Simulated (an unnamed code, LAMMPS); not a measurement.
# Gaps and forces of glassy Na2MgSi3O8 (182 atoms) up the ladder of functionals, part 2 of 4

Wanted: a ladder of functionals for glassy Na2MgSi3O8 (182 atoms) at one geometry.

unnamed code; Kohn-Sham DFT, PBE, PAW (set soft_2), plane waves.

The cell: 13 Mg, 26 Na, 104 O and 39 Si. The quench rate of 20 K/ps is many orders above laboratory rates. The starting topology of bonds comes from the classical model. Sampling is at Γ alone, for a cell whose shortest periodic width is 13 Å.

So far. Step 3 (Plane-wave single point): The r.m.s. force component of 1.3 eV/Å and the pressure of 4.9 GPa set the scale for the differences below.

### 4. Functional HSE06

HSE06 mixes in a quarter of exact exchange at short range, which counters self-interaction, at a higher cost.

This step: Kohn-Sham DFT, HSE06, PAW (set soft_2), plane waves (unnamed code).

input.yaml

```yaml
crystal:
  lattice:
    - [13.3247, 0.0, 0.0]
    - [0.0, 13.3247, 0.0]
    - [0.0, 0.0, 13.3247]
  atoms:
    [... the 182 atom lines of step 3 ...]
kpoints:
  mp_grid: { grid: [1, 1, 1] }
hamiltonian:
  xc: hse06
scf:
  occupations: { method: fermi_dirac, width: 0.05 }
output:
  forces: true
  stress: true
  populations: true
  dos:
    method: { smearing: { sigma: 0.08 } }
    de: 0.1
    projected: { site_lists: { Mg: [Mg], Na: [Na], O: [O], Si: [Si] } }
  eigenvalues: true
```

Run with:

```bash
$ dft run input.yaml --threads 5 --pin off --max-ram 81920MiB --backend cuda --events-out ev --progress --plain --runs-dir out
```

The log of the run:

```text
Warning: output.stress: scf.convergence.dr2_threshold = 1e-7 eV (the SCF's general default) is looser than the 1.6e-9 eV advised for a printed stress (1e-10 eV for each atom of the cell: 182, of which 16 are counted). What an SCF threshold leaves in a stress goes as its square root, and in the free energy as the threshold itself, and one threshold admits the most on a small cell: [...]
Warning: output.stress: scf.exx.energy_threshold = 1e-6 eV is looser than the 1.6e-7 eV advised for a stress under a hybrid functional (1e-8 eV for each atom of the cell: 182, of which 16 are counted). Every SCF of the exchange loop can meet its threshold on dr2 while the loop round them stops early: [...]
[...]
GPU FFT provider: cuFFT
GPU libraries: cuBLAS 13.8.2, cuFFT 12.4.0, cuSOLVER 12.3.4
Crystal: 182 atoms, lattice volume = 2365.769 Å³
Basis set: ecut = 420 eV, 46297 PW (Γ), exchange–correlation on 180×180×180 points (8 copies of the dense FFT grid, shifted against one another)
Bands: 754, of which v1, the nominal top of the filled ones, is band 572 counted from 1 (571 counted from 0)
Symmetry: 1 space group operations
[...]
k-points: 1
[...]
GPU buffer pool allocated for 729000 grid points (all kernels)
[...]
SCF iter   1: F=—  HF=-147646.796114 eV  |F-HF|=—  |Δ(HF+E_count)|=         —  Δρ=2.24e-3  dr2=2.69e-1  ethr=1.77e-3  ⟨swp⟩=20.0  Hψ=4672  notcnv=0  reapply=1
[...]
SCF iter   4: F=—  HF=-147646.759127 eV  |F-HF|=—  |Δ(HF+E_count)|=   4.86e-3  Δρ=3.44e-4  dr2=2.02e-3  ethr=6.34e-7  ⟨swp⟩=6.0  Hψ=1671  notcnv=0  defer=6
SCF iter   5: F=-147646.759790 eV  HF=-147646.759730 eV  |F-HF|=6.01e-5  |Δ(HF+E_count)|=   6.02e-4  Δρ=1.03e-4  dr2=1.56e-4  ethr=1.77e-7  ⟨swp⟩=6.0  Hψ=1578  notcnv=0  defer=4
SCF 1 stopped early in 5 iterations: F = -147646.759790 eV  dr2 = 1.56e-4
[...]
GPU FFT provider: cuFFT
GPU libraries: cuBLAS 13.8.2, cuFFT 12.4.0, cuSOLVER 12.3.4
[...]
GPU buffer pool allocated for 729000 grid points (all kernels)
[...]
Exchange kernel: α = 0.2500, screened, ω = 0.2079 Å⁻¹, Wigner–Seitz truncation, v(0) = 1007.2710 eV·Å³, q-mesh 1×1×1, nearest image of the exchange supercell L = 13.32 Å, pair-density grid 72×72×72, without the augmentation charges, whose exchange is taken in its separable form (sized by the pseudopotential files, [...]
Frozen-core exchange: fock
SCF iter   1: F=—  HF=-147663.621007 eV  |F-HF|=—  |Δ(HF+E_count)|=         —  Δρ=7.25e-3  dr2=1.03e0  ethr=1.36e-7  ⟨swp⟩=20.0  Hψ=5249  notcnv=0  reapply=1
[...]
SCF iter   6: F=—  HF=-147663.542617 eV  |F-HF|=—  |Δ(HF+E_count)|=   5.63e-4  Δρ=1.98e-4  dr2=9.38e-4  ethr=1.36e-7  ⟨swp⟩=4.0  Hψ=1741  notcnv=0
SCF iter   7: F=-147663.542344 eV  HF=-147663.542379 eV  |F-HF|=3.48e-5  |Δ(HF+E_count)|=   2.38e-4  Δρ=4.40e-5  dr2=4.41e-5  ethr=7.46e-8  ⟨swp⟩=4.0  Hψ=1443  notcnv=0
SCF 2 stopped early in 7 iterations: F = -147663.542344 eV  dr2 = 4.41e-5
  Residual-converged pass: ⟨swp⟩=4.0  Hψ=2308  notcnv=0  max |occ|·‖R‖ = 4.6e-6 eV (tolerance 6.7e-6 eV)  dr2=4.07e-5  dr2_onsite=1.67e-6  max |Δocc| = 4.1e-21
[...]
hybrid outer 1: dexx = +3.460e-1 eV, tail = 5.50e-4 eV
GPU FFT provider: cuFFT
GPU libraries: cuBLAS 13.8.2, cuFFT 12.4.0, cuSOLVER 12.3.4
GPU buffer pool allocated for 729000 grid points (all kernels)
[...]
Frozen-core exchange: fock
SCF iter   1: F=—  HF=-147663.537651 eV  |F-HF|=—  |Δ(HF+E_count)|=         —  Δρ=3.12e-5  dr2=1.26e-5  ethr=2.40e-7  ⟨swp⟩=15.0  Hψ=2859  notcnv=0  reapply=1
[...]
SCF iter   5: F=-147663.537660 eV  HF=-147663.537660 eV  |F-HF|=5.06e-9  |Δ(HF+E_count)|=   8.64e-9  Δρ=7.17e-7  dr2=1.07e-8  ethr=1.34e-11 (applied; sched 3.50e-12)  ⟨swp⟩=5.0  Hψ=1459  notcnv=0  defer=18
SCF 3 converged in 5 iterations: F = -147663.537660 eV  dr2 = 1.07e-8
[...]
hybrid outer 2: dexx = +5.911e-6 eV, tail = 8.68e-8 eV, Δε = 1.94e-3 eV (about 3.04e-5 eV left of the loop's levels), ΔF = 2.39e-3 eV/Å (tail 1.72e-4)
GPU FFT provider: cuFFT
GPU libraries: cuBLAS 13.8.2, cuFFT 12.4.0, cuSOLVER 12.3.4
GPU buffer pool allocated for 729000 grid points (all kernels)
[...]
Frozen-core exchange: fock
SCF iter   1: F=—  HF=-147663.537660 eV  |F-HF|=—  |Δ(HF+E_count)|=         —  Δρ=1.46e-6  dr2=2.74e-8  ethr=3.80e-11  ⟨swp⟩=20.0  Hψ=3481  notcnv=14  reapply=1
[...]
SCF iter   2: F=-147663.537660 eV  HF=-147663.537660 eV  |F-HF|=1.72e-9  |Δ(HF+E_count)|=   6.66e-9  Δρ=3.39e-7  dr2=2.10e-9  ethr=1.27e-11 (applied; sched 2.35e-12)  ⟨swp⟩=4.0  Hψ=1340  notcnv=0  defer=1
SCF 4 converged in 2 iterations: F = -147663.537660 eV  dr2 = 2.10e-9
[...]
hybrid SCF converged: 3 outer / 14 inner (+5 warm-up), last move |dexx| = 1.41e-9 eV, tail = 4.56e-9 eV
Stability not checked: this state was not tested for a lower state beside it, because the functional holds exact exchange (a hybrid, or Hartree-Fock), whose exchange loop this test does not read (fock_operator; see scf.lower_state_search)
Free energy (F): -147663.537660 eV
Frozen-core exchange: fock
[...]
Internal energy: -147663.537660 eV  (E = F + TS)
E sigma→0 (E₀):  -147663.537660 eV
Fermi energy:    5.794683 eV
[...]
Σ components = -147663.537660   (vs F -147663.537660, Δ=-2.91e-11)
--- Forces (eV/Å), atoms counted from 1 ---
  atom   1  Mg     0.82946059    -0.17343765     0.85757480
  atom   2  Mg    -1.01402951     0.36663805    -0.35171070
  atom   3  Mg    -0.22585911     0.62115174    -0.94784179
  atom   4  Mg     1.04153610    -0.78034130     1.99533537
[...]
atom 182  Si    -2.08307137     2.46063896    -0.16264950
  max |Σ_I F_I| component: 2.08e-4 eV/Å
--- Stress (GPa, compression-positive) ---
        0.783199      -0.940986       0.137668
       -0.940988       0.175433       0.148057
        0.137668       0.148058       0.953422
  P = ⅓ Tr σ = 0.6374 GPa (6.374 kbar)
--- Band table (eV) ---
[...]
--- Löwdin populations: 182 sites ---
  site symbol       q [e]
     0     Mg      8.3564
     1     Mg      8.3376
     2     Mg      8.3814
[...]
181     Si      2.2237
  spilling = 0.010017 (of n_electrons = 1144.000000)
```

Run time: 1.9 min. Hardware: 1 × NVIDIA H100 80GB HBM3 with 5 threads of AMD EPYC 7R13 (Zen 3), shared host; peak memory 9.1 GiB.

That memory is the host's; the program planned up to 9 GiB on the GPU.

The program notes that the exchange threshold is loose for the stress and the SCF threshold is loose for the stress.

Forces differ from the reference by 177 meV/Å r.m.s., 14 % of their size; the pressure by -4.3 GPa and the gap by +1.5 eV.

The run gave:

| Item | Value |
| --- | --- |
| free energy | -147663.5377 eV |
| free energy per atom | -811.3381 eV/atom |
| SCF cycles | 19 |
| pressure | 0.6374 GPa |
| r.m.s. force component | 1.242 eV/Å |
| longest force | 6.471 eV/Å |
| Fermi energy | 5.795 eV |
| gap (highest filled to lowest empty level) | 3.311 eV |
| spilling of the projection | 0.01002 |

Length of the force by element:

| element | coordination | atoms | mean length of the force (eV/Å) | spread | least | most |
| --- | --- | --- | --- | --- | --- | --- |
| Mg | all | 13 | 1.47 | 0.645 | 0.356 | 2.38 |
| Na | all | 26 | 0.720 | 0.303 | 0.206 | 1.63 |
| O | all | 104 | 1.88 | 1.00 | 0.548 | 6.47 |
| Si | all | 39 | 2.58 | 1.25 | 0.295 | 5.42 |

Löwdin charges by element (they lack the spilled electrons, 0.063 e an atom on average):

```csv
element,coordination,atoms,mean charge (e),spread,least,most
Mg,all,13,1.64,0.0182,1.61,1.67
Na,all,26,0.808,0.0172,0.766,0.837
O,all,104,-0.953,0.115,-1.37,-0.805
Si,all,39,1.75,0.0523,1.62,1.84
```

States in the cell by windows of 1 eV, zero at the Fermi level; the larger projections on atomic orbitals stand beside the total:

```csv
from (eV),to (eV),total,O p,Si p
-10,-9,30.3,23.4,5.1
-9,-8,44.8,36.1,4.4
-8,-7,84.8,72.1,6.0
-7,-6,100.9,90.5,4.4
-6,-5,96.3,89.4,2.6
-5,-4,107.8,102.2,1.9
-4,-3,61.7,59.1,0.8
-3,-2,14.5,14.0,0.2
-2,-1,3.9,3.8,0.1
-1,1,0.0,0.0,0.0
1,2,2.0,0.1,0.0
2,3,6.0,0.6,0.2
3,4,15.6,1.4,0.9
4,5,24.2,2.0,3.3
```

The curve was stored every 0.100 eV, coarse against its broadening of 0.08 eV, so these counts are rough.

Between -26 and -10 eV lie 293 more states.

The stored curve holds about 838 of the 1144 electrons; the rest, give or take the few that broadening carries across the Fermi level, lie in deeper levels below its range.

The levels nearest the highest filled one (over half full), pooled over k-points and spins:

```csv
level less the highest filled one (eV),occupation
-1.08,2
-0.969,2
-0.851,2
-0.650,2
-0.247,2
0,2
3.31,0
4.01,0
4.12,0
4.51,0
4.87,0
4.90,0
```

### 5. Functional r2SCAN (500 eV)

The meta-GGA r2SCAN uses the kinetic energy density as well as the density and its gradient. Besides, the cutoff goes from 420 to 500 eV.

This step: Kohn-Sham DFT, r2SCAN, PAW (set soft_2), plane waves (unnamed code).

input.yaml: that of step 4 with these lines changed.

```diff
@@ -10,3 +10,3 @@
 hamiltonian:
-  xc: hse06
+  xc: r2scan
 scf:
```

The log of the run:

```text
[...]
GPU FFT provider: cuFFT
GPU libraries: cuBLAS 13.8.2, cuFFT 12.4.0, cuSOLVER 12.3.4
Crystal: 182 atoms, lattice volume = 2365.769 Å³
Basis set: ecut = 500 eV, 60245 PW (Γ), exchange–correlation on 400×400×400 points (64 copies of the dense FFT grid, shifted against one another)
Bands: 754, of which v1, the nominal top of the filled ones, is band 572 counted from 1 (571 counted from 0)
Symmetry: 1 space group operations
[...]
k-points: 1
[...]
GPU buffer pool allocated for 1000000 grid points (all kernels)
[...]
SCF iter   1: F=—  HF=-148008.436469 eV  |F-HF|=—  |Δ(HF+E_count)|=         —  Δρ=8.61e-3  dr2=1.72e0  dr2_τ=1.22e1  ethr=1.77e-3  ⟨swp⟩=6.0  Hψ=3153  notcnv=0  defer=70
[...]
SCF iter   9: F=—  HF=-148012.767615 eV  |F-HF|=—  |Δ(HF+E_count)|=   1.22e-6  Δρ=3.02e-6  dr2=2.76e-7  dr2_τ=2.27e-8  ethr=2.79e-10  ⟨swp⟩=2.0  Hψ=1073  notcnv=0  defer=172
SCF iter  10: F=-148012.767616 eV  HF=-148012.767616 eV  |F-HF|=3.64e-9  |Δ(HF+E_count)|=   3.08e-7  Δρ=2.05e-6  dr2=9.51e-8  dr2_τ=1.14e-8  ethr=8.74e-12  ⟨swp⟩=13.0  Hψ=4354  notcnv=0
SCF 1 converged in 10 iterations: F = -148012.767616 eV  dr2 = 9.51e-8
[...]
SCF converged after 10 iterations
Free energy (F): -148012.767616 eV
[...]
Internal energy: -148012.767616 eV  (E = F + TS)
E sigma→0 (E₀):  -148012.767616 eV
Fermi energy:    6.087080 eV
[...]
Σ components = -148012.767616   (vs F -148012.767616, Δ=0.00e0)
--- Forces (eV/Å), atoms counted from 1 ---
  atom   1  Mg     0.81791901    -0.22586526     0.82062849
  atom   2  Mg    -1.00878641     0.35895931    -0.32857330
  atom   3  Mg    -0.22808722     0.58785315    -0.88991895
  atom   4  Mg     0.98195193    -0.71214256     1.99065923
[...]
atom 182  Si    -2.08719227     2.41894961    -0.18807163
  max |Σ_I F_I| component: 1.17e-4 eV/Å
--- Stress (GPa, compression-positive) ---
        0.673236      -0.950133       0.106681
       -0.950138       0.066553       0.130113
        0.106684       0.130111       0.829028
  P = ⅓ Tr σ = 0.5229 GPa (5.229 kbar)
--- Band table (eV) ---
[...]
--- Löwdin populations: 182 sites ---
  site symbol       q [e]
     0     Mg      8.3595
     1     Mg      8.3410
     2     Mg      8.3824
[...]
181     Si      2.2203
  spilling = 0.009922 (of n_electrons = 1144.000000)
```

Run time: 4.6 s. Hardware: 1 × NVIDIA H100 80GB HBM3 with 5 threads; peak memory 1.7 GiB; 8.7 s of CPU time.

That memory is the host's; the program planned up to 8.3 GiB on the GPU.

Forces differ from the reference by 140 meV/Å r.m.s., 11 % of their size; the pressure by -4.4 GPa and the gap by +0.50 eV.

### 6. Functional LDA

LDA has no gradient correction and tends to overbind.

This step: Kohn-Sham DFT, LDA, PAW (set soft_2), plane waves (unnamed code).

input.yaml: that of step 5 with these lines changed.

```diff
@@ -10,3 +10,3 @@
 hamiltonian:
-  xc: r2scan
+  xc: lda
 scf:
```

The log of the run:

```text
[...]
GPU FFT provider: cuFFT
GPU libraries: cuBLAS 13.8.2, cuFFT 12.4.0, cuSOLVER 12.3.4
Crystal: 182 atoms, lattice volume = 2365.769 Å³
Basis set: ecut = 420 eV, 46297 PW (Γ)
Bands: 754, of which v1, the nominal top of the filled ones, is band 572 counted from 1 (571 counted from 0)
Symmetry: 1 space group operations
[...]
k-points: 1
[...]
GPU buffer pool allocated for 729000 grid points (all kernels)
[...]
SCF iter   1: F=—  HF=-144529.581932 eV  |F-HF|=—  |Δ(HF+E_count)|=         —  Δρ=1.38e-2  dr2=4.10e0  ethr=1.77e-3  ⟨swp⟩=5.0  Hψ=2888  notcnv=0  defer=165
[...]
SCF iter  10: F=—  HF=-144528.283961 eV  |F-HF|=—  |Δ(HF+E_count)|=   2.70e-7  Δρ=2.33e-6  dr2=1.65e-7  ethr=1.19e-10  ⟨swp⟩=2.0  Hψ=1068  notcnv=0  defer=172
SCF iter  11: F=-144528.283961 eV  HF=-144528.283961 eV  |F-HF|=3.75e-9  |Δ(HF+E_count)|=   7.91e-8  Δρ=1.19e-6  dr2=3.50e-8  ethr=8.74e-12  ⟨swp⟩=16.0  Hψ=4632  notcnv=0
SCF 1 converged in 11 iterations: F = -144528.283961 eV  dr2 = 3.50e-8
[...]
SCF converged after 11 iterations
Free energy (F): -144528.283961 eV
[...]
Internal energy: -144528.283961 eV  (E = F + TS)
E sigma→0 (E₀):  -144528.283961 eV
Entropy (-TS):   -0.000000 eV (-0.000 meV/atom)
Fermi energy:    5.700226 eV
[...]
Σ components = -144528.283961   (vs F -144528.283961, Δ=0.00e0)
--- Forces (eV/Å), atoms counted from 1 ---
  atom   1  Mg     0.77935177    -0.14602460     0.82693590
  atom   2  Mg    -0.92581292     0.35616079    -0.33786990
  atom   3  Mg    -0.21806430     0.58992569    -0.89980868
  atom   4  Mg     0.98098765    -0.75789593     1.86018879
[...]
atom 182  Si    -2.02518103     2.35874502    -0.18262085
  max |Σ_I F_I| component: 1.27e-4 eV/Å
--- Stress (GPa, compression-positive) ---
       -1.681727      -0.914700       0.169664
       -0.914700      -2.312925       0.142524
        0.169664       0.142524      -1.491532
  P = ⅓ Tr σ = -1.8287 GPa (-18.287 kbar)
--- Band table (eV) ---
[...]
--- Löwdin populations: 182 sites ---
  site symbol       q [e]
     0     Mg      8.4002
     1     Mg      8.3818
     2     Mg      8.4228
[...]
181     Si      2.3319
  spilling = 0.010284 (of n_electrons = 1144.000000)
```

The job ended after 3.1 s (1 × NVIDIA H100 80GB HBM3 with 5 threads; peak memory 1.4 GiB; 5.8 s of CPU time).

That memory is the host's; the program planned up to 6.9 GiB on the GPU.

Forces differ from the reference by 165 meV/Å r.m.s., 13 % of their size; the pressure by -6.8 GPa and the gap by -0.11 eV.

### 7. Functional HSE06, support functions

HSE06 mixes in a quarter of exact exchange at short range, which counters self-interaction, at a higher cost. Besides, the program derives a nominal cutoff of 464 eV for this run, against the reference's 420 and the basis becomes support functions.

This step: Kohn-Sham DFT, HSE06, PAW (set soft_2), localised support functions (medium) (unnamed code).

input.yaml, the sections that differ from step 6:

```yaml
hamiltonian:
  xc: hse06
scf:
  occupations: { method: fermi_dirac, width: 0.05 }
  eigensolver: { kind: { support_functions: { accuracy: medium } } }
  max_iter: 150
output:
  forces: true
  stress: true
  populations: true
  dos:
    method: { smearing: { sigma: 0.08 } }
    de: 0.1
    projected: { site_lists: { Mg: [Mg], Na: [Na], O: [O], Si: [Si] } }
# crystal, kpoints: as in step 6
```

The log of the run:

```text
Warning: scf.eigensolver.kind.support_functions: disabling space-group detection — the functions' gradient is summed over unrotated k-points, so no spatial operation reduces the k-mesh or symmetrises the density; time reversal is kept, so that k and −k are solved as one point where they differ and the mesh holds both, and exact exchange and, on two spinor components, a DFT+U term hold to it where the run has them: [...]
Warning: basis.ecutwfc = 464 eV, auto-derived: no grid that the accuracy of the support functions lays serves the files at the lower one that their records recommend; a deck with other species or settings can derive another value
settings of this run that can trade accuracy for cost: scf.eigensolver.kind.support_functions [...]
[...]
GPU FFT provider: cuFFT
GPU libraries: cuBLAS 13.8.2, cuFFT 12.4.0, cuSOLVER 12.3.4
Crystal: 182 atoms, lattice volume = 2365.769 Å³
Basis set: ecut = 464 eV, 53715 PW (Γ), exchange–correlation on 240×240×240 points (8 copies of the dense FFT grid, shifted against one another)
Bands: 687, of which v1, the nominal top of the filled ones, is band 572 counted from 1 (571 counted from 0)
Symmetry: 1 space group operations
k-points: 1
[...]
GPU buffer pool allocated for 1728000 grid points (all kernels)
Eigensolver: Support functions (medium, 84×84×84 points, laid for a spacing of at most 0.183426 Å, radius 3.951493 Å, 1 species' potentials softened for the grid, 4 wholly corrected for its errors in the mean over positions, 4 with the egg-box correction, [...]
[...]
Frozen-core exchange: fock
SCF iter   1: F=—  HF=-147686.518343 eV  |F-HF|=—  |Δ(HF+E_count)|=         —  Δρ=1.16e-1  dr2=3.28e2  ethr=1.00e-1
[...]
SCF iter  14: F=—  HF=-147664.279063 eV  |F-HF|=—  |Δ(HF+E_count)|=   3.09e-3  Δρ=7.22e-6  dr2=1.08e-6  ethr=7.95e-10  κ⁻¹=2.6e-6(r=8)
SCF iter  15: F=-147664.279074 eV  HF=-147664.279074 eV  |F-HF|=3.60e-8  |Δ(HF+E_count)|=   1.04e-5  Δρ=1.91e-6  dr2=1.80e-7  ethr=9.42e-11
No other occupation of the levels around the gap (3.311 eV) was tried. Of the excitations found among 13 occupied and 13 unoccupied levels over 7.24 eV the one that comes closest to being self-consistent, from an occupied level near O atom 106 (89 % of it band 571) into an unoccupied one near Mg atom 0 (96 % of it band 572), [...]
SCF 1 converged in 15 iterations: F = -147664.302457 eV  dr2 = 1.80e-7
[...]
output.dos: on the support functions the solved levels are converged up to 6.839 eV from the Fermi level, so that the curves end at 6.340 eV, below the run's highest bands: a larger scf.n_extra_bands or scf.max_iter (beside forces or a stress its default or more) can extend them
SCF converged after 15 iterations
[...]
Free energy (F): -147664.302457 eV
Frozen-core exchange: fock
[...]
Internal energy: -147664.302457 eV  (E = F + TS)
E sigma→0 (E₀):  -147664.302457 eV
Fermi energy:    5.794689 eV
[...]
Σ components = -147664.302457   (vs F -147664.302457, Δ=0.00e0)
Long-range exchange: its coarse grid errs by some 1.1e-4 eV a cell, by an estimate without the compensation charges of PAW files and what lies past its reach
--- Forces (eV/Å), atoms counted from 1 ---
  atom   1  Mg     0.82943642    -0.17276532     0.85713762
  atom   2  Mg    -1.01359636     0.36655385    -0.35135552
  atom   3  Mg    -0.22569675     0.62185768    -0.94818488
  atom   4  Mg     1.04205578    -0.78148659     1.99463675
[...]
atom 182  Si    -2.08399388     2.46160706    -0.16259028
  max |Σ_I F_I| component: 1.29e-3 eV/Å
--- Stress (GPa, compression-positive) ---
        0.771973      -0.941362       0.138219
       -0.941364       0.163083       0.148250
        0.138219       0.148250       0.942154
  P = ⅓ Tr σ = 0.6257 GPa (6.257 kbar)
--- Band table (eV) ---
[...]
guard bands above this table: 45 of the run's 687 bands (output.publish_guard_bands: true publishes all)
--- Löwdin populations: 182 sites ---
  site symbol       q [e]
     0     Mg      8.3565
     1     Mg      8.3377
     2     Mg      8.3815
[...]
181     Si      2.2242
  spilling = 0.010051 (of n_electrons = 1144.000000)
```

Elapsed: 31 s, on 1 × NVIDIA H100 80GB HBM3 with 5 threads; peak memory 3.6 GiB; 61 s of CPU time.

That memory is the host's; the program planned up to 16.9 GiB on the GPU.

The program notes that the band table was not solved further than the SCF left it and it switched symmetry off.

Keys that differ from the reference: hamiltonian.xc = "hse06", support_functions.accuracy = "medium" and scf.max_iter = 150.

Forces differ from the reference by 178 meV/Å r.m.s., 14 % of their size; the pressure by -4.3 GPa and the gap by +1.5 eV. The two runs also began from different starting densities, which bears on cycles and time. Against plane waves with the same functional the forces differ by 0.69 meV/Å r.m.s.

(Part 2 of 4 ends here.)

[Logs are printed without paths, hosts, clocks, repeated set-up lines and the standing remarks that a program may print on its own settings, such as how far it seeks lower states.]

[Hosts, paths, dates, database ids (printed as entryN), source tags and the programs' standing remarks are cut or masked in the printed files.]
